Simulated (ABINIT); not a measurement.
# GaI3 (Pm-3m): phonons by linear response, part 4 of 4

How does GaI3 (Pm-3m) vibrate, and is this structure a minimum?

ABINIT 10.8.3; DFT LDA, scalar-relativistic, plane waves, HGH norm-conserving pseudopotentials.

So far. Step 6 (Zone-centre response): The acoustic modes at Γ come out as far as 1.6 cm⁻¹ from zero, where they should vanish, a small numerical error. The lowest optical mode is imaginary, 72i cm⁻¹, an instability at this level and on this k mesh. Step 7 (Modes with the sum rule): The rule moves no optical mode by more than 0.2 cm⁻¹. The relaxed cell has a = 5.513 Å (conventional setting).

The structure was built from a prototype and need not be the compound's stable phase.

### Step 9. Dispersion

anaddb transforms the dynamical matrices to force constants and back along the path; points of the mesh come back as solved, but for the sum rule and, in polar crystals, the LO-TO term at Γ; the rest is interpolation.

anaddb.abi

```
ddb_filepath "all_DDB"
output_file "anaddb.abo"
outdata_prefix "anaddb"
ifcflag 1
ngqpt 2 2 2
nqshft 1
q1shft 0.0 0.0 0.0
asr 1
chneut 0
dipdip 0
dipquad 0
quadquad 0
enunit 0
eivec 0
nph1l 62
qph1l 
    0.0 0.0 0.0 1.0
    0.0 0.05 0.0 1.0
    0.0 0.1 0.0 1.0
    0.0 0.15 0.0 1.0
    0.0 0.2 0.0 1.0
    0.0 0.25 0.0 1.0
    0.0 0.3 0.0 1.0
    0.0 0.35 0.0 1.0
    0.0 0.4 0.0 1.0
    0.0 0.45 0.0 1.0
    0.0 0.5 0.0 1.0
    0.05 0.5 0.0 1.0
    0.1 0.5 0.0 1.0
    0.15 0.5 0.0 1.0
    0.2 0.5 0.0 1.0
    0.25 0.5 0.0 1.0
    0.3 0.5 0.0 1.0
    0.35 0.5 0.0 1.0
    0.4 0.5 0.0 1.0
    0.45 0.5 0.0 1.0
    0.5 0.5 0.0 1.0
    0.45 0.45 0.0 1.0
    0.4 0.4 0.0 1.0
    0.35 0.35 0.0 1.0
    0.3 0.3 0.0 1.0
    0.25 0.25 0.0 1.0
    0.2 0.2 0.0 1.0
    0.15 0.15 0.0 1.0
    0.1 0.1 0.0 1.0
    0.05 0.05 0.0 1.0
    0.0 0.0 0.0 1.0
    0.05 0.05 0.05 1.0
    0.1 0.1 0.1 1.0
    0.15 0.15 0.15 1.0
    0.2 0.2 0.2 1.0
    0.25 0.25 0.25 1.0
    0.3 0.3 0.3 1.0
    0.35 0.35 0.35 1.0
    0.4 0.4 0.4 1.0
    0.45 0.45 0.45 1.0
    0.5 0.5 0.5 1.0
    0.45 0.5 0.45 1.0
    0.4 0.5 0.4 1.0
    0.35 0.5 0.35 1.0
    0.3 0.5 0.3 1.0
    0.25 0.5 0.25 1.0
    0.2 0.5 0.2 1.0
    0.15 0.5 0.15 1.0
    0.1 0.5 0.1 1.0
    0.05 0.5 0.05 1.0
    0.0 0.5 0.0 1.0
    0.5 0.5 0.5 1.0
    0.5 0.5 0.45 1.0
    0.5 0.5 0.4 1.0
    0.5 0.5 0.35 1.0
    0.5 0.5 0.3 1.0
    0.5 0.5 0.25 1.0
    0.5 0.5 0.2 1.0
    0.5 0.5 0.15 1.0
    0.5 0.5 0.1 1.0
    0.5 0.5 0.05 1.0
    0.5 0.5 0.0 1.0
```

mrgddb.in

```
all_DDB
merged
4
dfpt_gammao_DDB
dfpt_qo_DS1_DDB
dfpt_qo_DS2_DDB
dfpt_qo_DS3_DDB
```

Run with:

```bash
mrgddb < mrgddb.in > mrgddb.log
OMP_NUM_THREADS=1 anaddb anaddb.abi > anaddb.log
```

anaddb.abo, the main output file:

```text
[banners, grids, parts of the stress and lines that vanish by symmetry left out]
-outvars_anaddb: echo values of input variables ----------------------

 Flags :
[...]
Phonon wavevector (reduced coordinates) :  0.00000  0.00000  0.00000
 Phonon energies in Hartree :
[...]
Phonon frequencies in cm-1    :
- -7.158398E+01 -7.158398E+01 -7.158398E+01 -1.762714E+01 -1.762714E+01
- -1.762714E+01  0.000000E+00  0.000000E+00  0.000000E+00  9.420306E+01
-  9.420306E+01  9.420306E+01
[...]
Phonon wavevector (reduced coordinates) :  0.00000  0.05000  0.00000
 Phonon energies in Hartree :
[...]
Phonon frequencies in cm-1    :
- -7.144380E+01 -7.144380E+01 -6.981986E+01 -1.873516E+01 -1.782900E+01
- -1.782900E+01  3.397529E+00  3.397529E+00  1.056634E+01  9.419548E+01
-  9.419548E+01  9.425658E+01
[...]
Phonon wavevector (reduced coordinates) :  0.00000  0.10000  0.00000
 Phonon energies in Hartree :
[...]
Phonon frequencies in cm-1    :
- -7.102925E+01 -7.102925E+01 -6.515938E+01 -2.163178E+01 -1.846454E+01
- -1.846454E+01  6.708328E+00  6.708328E+00  2.264499E+01  9.418125E+01
-  9.418125E+01  9.450564E+01
[...]
Phonon wavevector (reduced coordinates) :  0.00000  0.15000  0.00000
 Phonon energies in Hartree :
[...]
Phonon frequencies in cm-1    :
- -7.035871E+01 -7.035871E+01 -5.963914E+01 -2.549613E+01 -1.956845E+01
- -1.956845E+01  9.795339E+00  9.795339E+00  3.686059E+01  9.418249E+01
-  9.418249E+01  9.525922E+01
[...]
Phonon wavevector (reduced coordinates) :  0.00000  0.20000  0.00000
 Phonon energies in Hartree :
[...]
Phonon frequencies in cm-1    :
- -6.946426E+01 -6.946426E+01 -5.564896E+01 -2.965696E+01 -2.111243E+01
- -2.111243E+01  1.251500E+01  1.251500E+01  5.142007E+01  9.422558E+01
-  9.422558E+01  9.717593E+01
[...]
Phonon wavevector (reduced coordinates) :  0.00000  0.25000  0.00000
 Phonon energies in Hartree :
[...]
Phonon frequencies in cm-1    :
- -6.839515E+01 -6.839515E+01 -5.376337E+01 -3.367372E+01 -2.299827E+01
- -2.299827E+01  1.477344E+01  1.477344E+01  6.302010E+01  9.432869E+01
-  9.432869E+01  1.012568E+02
  Phonon wavevector (reduced coordinates) :  0.00000  0.30000  0.00000
 Phonon energies in Hartree :
[...]
Phonon frequencies in cm-1    :
- -6.722415E+01 -6.722415E+01 -5.325749E+01 -3.725994E+01 -2.506838E+01
- -2.506838E+01  1.654049E+01  1.654049E+01  6.993366E+01  9.449090E+01
-  9.449090E+01  1.078110E+02
  Phonon wavevector (reduced coordinates) :  0.00000  0.35000  0.00000
 Phonon energies in Hartree :
[...]
Phonon frequencies in cm-1    :
[...]
-  9.468830E+01  1.152890E+02
  Phonon wavevector (reduced coordinates) :  0.00000  0.40000  0.00000
 Phonon energies in Hartree :
[...]
Phonon frequencies in cm-1    :
[...]
-  9.487934E+01  1.217098E+02
  Phonon wavevector (reduced coordinates) :  0.00000  0.45000  0.00000
 Phonon energies in Hartree :
[...]
Phonon frequencies in cm-1    :
[...]
-  9.501793E+01  1.259027E+02
  Phonon wavevector (reduced coordinates) :  0.00000  0.50000  0.00000
 Phonon energies in Hartree :
[...]
Phonon frequencies in cm-1    :
[...]
-  9.506855E+01  1.273486E+02
  Phonon wavevector (reduced coordinates) :  0.05000  0.50000  0.00000
 Phonon energies in Hartree :
[...]
Phonon frequencies in cm-1    :
[...]
-  9.511786E+01  1.274010E+02
  Phonon wavevector (reduced coordinates) :  0.10000  0.50000  0.00000
 Phonon energies in Hartree :
[...]
Phonon frequencies in cm-1    :
[...]
-  9.527061E+01  1.275532E+02
  Phonon wavevector (reduced coordinates) :  0.15000  0.50000  0.00000
 Phonon energies in Hartree :
[...]
Phonon frequencies in cm-1    :
[...]
-  9.553680E+01  1.277905E+02
[...]
-  9.214046E+01  1.020409E+02
  Phonon wavevector (reduced coordinates) :  0.25000  0.25000  0.25000
 Phonon energies in Hartree :
[...]
Phonon frequencies in cm-1    :
[...]
- -2.824801E+01  6.226674E+01  6.226674E+01  8.096591E+01  9.596927E+01
-  9.596927E+01  1.065256E+02
  Phonon wavevector (reduced coordinates) :  0.30000  0.30000  0.30000
 Phonon energies in Hartree :
[...]
Phonon frequencies in cm-1    :
- -4.235189E+01 -4.235189E+01 -3.772161E+01 -3.264620E+01 -2.644451E+01
- -2.644451E+01  6.254835E+01  6.254835E+01  9.651559E+01  1.059137E+02
-  1.059137E+02  1.121865E+02
  Phonon wavevector (reduced coordinates) :  0.35000  0.35000  0.35000
 Phonon energies in Hartree :
[...]
Phonon frequencies in cm-1    :
- -4.042738E+01 -4.042738E+01 -3.838527E+01 -2.562219E+01 -2.240044E+01
- -2.240044E+01  5.779924E+01  5.779924E+01  1.076645E+02  1.173649E+02
-  1.173649E+02  1.194746E+02
  Phonon wavevector (reduced coordinates) :  0.40000  0.40000  0.40000
 Phonon energies in Hartree :
[...]
Phonon frequencies in cm-1    :
- -3.895604E+01 -3.895604E+01 -3.823887E+01 -1.828915E+01 -1.673730E+01
[...]
-  1.268453E+02  1.273542E+02
  Phonon wavevector (reduced coordinates) :  0.45000  0.45000  0.45000
 Phonon energies in Hartree :
[...]
Phonon frequencies in cm-1    :
[...]
-  1.329454E+02  1.330314E+02
  Phonon wavevector (reduced coordinates) :  0.50000  0.50000  0.50000
 Phonon energies in Hartree :
[...]
Phonon frequencies in cm-1    :
[...]
Phonon wavevector (reduced coordinates) :  0.50000  0.50000  0.05000
 Phonon energies in Hartree :
[...]
Phonon frequencies in cm-1    :
[...]
-  1.296369E+02  1.296369E+02
  Phonon wavevector (reduced coordinates) :  0.50000  0.50000  0.00000
 Phonon energies in Hartree :
[...]
Phonon frequencies in cm-1    :
- -5.031929E+01 -4.832669E+01 -4.832669E+01 -3.690899E+01 -2.908332E+01
- -2.908332E+01 -1.956071E+01  5.210806E+01  8.656201E+01  9.837367E+01
-  1.294994E+02  1.294994E+02
-
```

Wall time 0.53 s (1 thread of Arm Neoverse V2, shared host).

Read from the output:

- lowest frequency on the path: -71.58 cm⁻¹

Anaddb. Phonon branches along the path, in cm⁻¹:

```csv
point,branch 1,branch 2,branch 3,branch 4,branch 9,branch 10,branch 11,branch 12
Γ,-72,-72,-72,-18,0,94,94,94
halfway,-68,-68,-54,-34,63,94,94,101
X,-64,-64,-54,-44,75,95,95,127
halfway,-59,-50,-44,-41,80,96,99,128
M,-50,-48,-48,-37,87,98,130,130
halfway,-65,-50,-48,-35,72,95,98,102
Γ,-72,-72,-72,-18,0,94,94,94
halfway,-45,-45,-40,-36,81,96,96,106
R,-38,-38,-38,-7,119,135,135,135
halfway,-44,-41,-40,-32,86,94,108,130
X,-64,-64,-54,-44,75,95,95,127
jump to R,-38,-38,-38,-7,119,135,135,135
halfway,-42,-42,-37,-24,90,112,132,132
M,-50,-48,-48,-37,87,98,130,130
```

The path dips to 72i cm⁻¹.

### Step 10. Density of states

Sums over the zone need many more wavevectors than were solved, so the interpolation is sampled on a dense mesh.

anaddb.abi

```
ddb_filepath "all_DDB"
output_file "anaddb.abo"
outdata_prefix "anaddb"
ifcflag 1
ngqpt 2 2 2
nqshft 1
q1shft 0.0 0.0 0.0
asr 1
chneut 0
dipdip 0
dipquad 0
quadquad 0
prtdos 2
ng2qpt 8 8 8
dosdeltae 4.5563e-06
ntemper 11
temperinc 100.0
tempermin 0.0
```

Run with:

```bash
OMP_NUM_THREADS=1 anaddb anaddb.abi > anaddb.log
```

anaddb.abo, the main output file:

```text
-outvars_anaddb: echo values of input variables ----------------------

 Flags :
     ifcflag         1
 Miscellaneous information :
         asr         1
      chneut         0
 Interatomic Force Constants Inputs :
      dipdip         0
     dipquad         0
    quadquad         0
      ifcana         0
      ifcout         0
 Description of grid 1 :
        brav         1
       ngqpt         2         2         2
      nqshft         1
      q1shft
                     0.00000000E+00  0.00000000E+00  0.00000000E+00
 Phonon DOS information :
   dosdeltae  4.55630000E-06
    dossmear  4.55633525E-06
 Description of grid 2 (Fourier interp. or BZ sampling):
      ng2qpt         8         8         8
      ngrids         4
      q2shft         0.00000000E+00  0.00000000E+00  0.00000000E+00

================================================================================

 read the DDB information and perform some checks

  ==== Info on the Cryst% object ====
 Real(R)+Recip(G) space primitive vectors, cartesian coordinates (Bohr,Bohr^-1):
 R(1)= 10.4177627  0.0000000  0.0000000  G(1)=  0.0959899  0.0000000  0.0000000
 R(2)=  0.0000000 10.4177627  0.0000000  G(2)=  0.0000000  0.0959899  0.0000000
 R(3)=  0.0000000  0.0000000 10.4177627  G(3)=  0.0000000  0.0000000  0.0959899
 Unit cell volume ucvol=  1.1306375E+03 bohr^3
 Angles (23,13,12)=  9.00000000E+01  9.00000000E+01  9.00000000E+01 degrees
 Time-reversal symmetry is present
 Reduced atomic positions [iatom, xred, symbol]:
    1)    0.0000000  0.0000000  0.0000000  Ga
    2)    0.5000000  0.0000000  0.0000000   I
    3)    0.0000000  0.5000000  0.0000000   I
    4)    0.0000000  0.0000000  0.5000000   I

 DDB file with 4 blocks has been read.

================================================================================

 Calculation of the interatomic forces

       Homogeneous q point set in the B.Z.
 Grid q points  :        8
  1)   0.00000000E+00  0.00000000E+00  0.00000000E+00
  2)   5.00000000E-01  0.00000000E+00  0.00000000E+00
  3)   0.00000000E+00  5.00000000E-01  0.00000000E+00
  4)   5.00000000E-01  5.00000000E-01  0.00000000E+00
  5)   0.00000000E+00  0.00000000E+00  5.00000000E-01
  6)   5.00000000E-01  0.00000000E+00  5.00000000E-01
  7)   0.00000000E+00  5.00000000E-01  5.00000000E-01
  8)   5.00000000E-01  5.00000000E-01  5.00000000E-01

 The interatomic forces have been obtained

================================================================================

 Calculation of phonon density of states

 Average speed of sound partial sums:     0.1030615240E-02 (at units)
-                                   =           2.2547 [km/s]

 Debye frequency from partial sums:     0.3856018279E-03 (Ha)
-                                 =     0.2537138147E+01 (THz)
-Debye temperature from partial sums:     0.1217634268E+03 (K)

 Average speed of sound:     0.8250255583E-04 (at units)
-                      =           0.1805 [km/s]

 Debye frequency from DOS:     0.3086810199E-04 (Ha)
-                        =     0.2031023543E+00 (THz)
-Debye temperature from DOS:     0.9747375671E+01 (K)

-
```

Wall time 0.59 s (1 thread).

Numbers from this step:

```
share of modes beyond 3i cm⁻¹ on the dense interpolated mesh : 0.502
```

The phonon density of states has structure finer than the step of the table below, so its rows give means over 5 cm⁻¹, whole bins alone (the curve runs from -102 to 165 cm⁻¹). Peaks (cm⁻¹: height): -38.6: 0.233, -28.6: 0.457, 60.4: 0.103, 73.4: 0.0720, 94.4: 0.289.

Tetrahedra. Phonon density of states against wavenumber; means over each step:

wavenumber (cm⁻¹), phonon density of states (1/cm⁻¹/cell) and a bar:
```
      -75      0.000 
      -70      0.009 #
      -65      0.029 ####
      -60      0.052 #######
      -55      0.074 ##########
      -50      0.140 ####################
      -45      0.170 ########################
      -40      0.188 ###########################
      -35      0.073 ##########
      -30      0.178 #########################
      -25      0.212 ##############################
      -20      0.056 ########
      -15      0.014 ##
      -10      0.004 #
       -5      0.003 
        0      0.003 
        5      0.005 #
       10      0.011 ##
       15      0.025 ####
       20      0.031 ####
       25      0.030 ####
       30      0.034 #####
       35      0.035 #####
       40      0.024 ###
       45      0.024 ###
       50      0.035 #####
       55      0.056 ########
       60      0.080 ###########
       65      0.028 ####
       70      0.020 ###
       75      0.046 #######
       80      0.047 #######
       85      0.031 ####
       90      0.022 ###
       95      0.187 ##########################
      100      0.096 ##############
      105      0.051 #######
      110      0.042 ######
      115      0.043 ######
      120      0.069 ##########
      125      0.071 ##########
      130      0.040 ######
      135      0.005 #
      140      0.000
```

### Step 11. What came out

* space group after relaxation: Pm-3m
* volume per atom: 41.9 Å³
* highest optical zone-centre mode (no LO-TO term): 94.2 cm⁻¹
* lowest optical zone-centre mode: -71.6 cm⁻¹
* q mesh: 2×2×2
* lowest mode on the q mesh (acoustic ones at the zone centre apart): -71.6 cm⁻¹
* imaginary modes on the q mesh: yes

GaI3 (Pm-3m) is unstable: a mode solved on the 2×2×2 mesh is imaginary, 72i cm⁻¹; its spectrum reaches 135 cm⁻¹. At the LDA level the optical modes of GaI3 (Pm-3m) at the zone centre run from 72i to 94 cm⁻¹, so the structure is a saddle point, with 6 modes beyond 10i cm⁻¹ there. The most unstable solved mode lies at the zone centre, but modes at other wavevectors are imaginary too, so the distortion may enlarge the cell. These are harmonic frequencies at zero temperature: anharmonic shifts and linewidths and thermal expansion are left out. Spin-orbit coupling is left out, which can matter for the heavy elements here. The HGH files keep few electrons and have no core correction, which is cheap but rough for Ga. In a metal the frequencies hang on the k mesh and the smearing, most of all near Kohn anomalies. The structure is a hypothetical one, built on a prototype.

[Host names and launcher messages were left out of these logs when they were recorded.]

[Logs are printed without paths, hosts, clocks, repeated set-up lines and the standing remarks that a program may print on its own settings, such as how far it seeks lower states.]

[Hosts, paths, dates, database ids (printed as entryN), source tags and the programs' standing remarks are cut or masked in the printed files.]
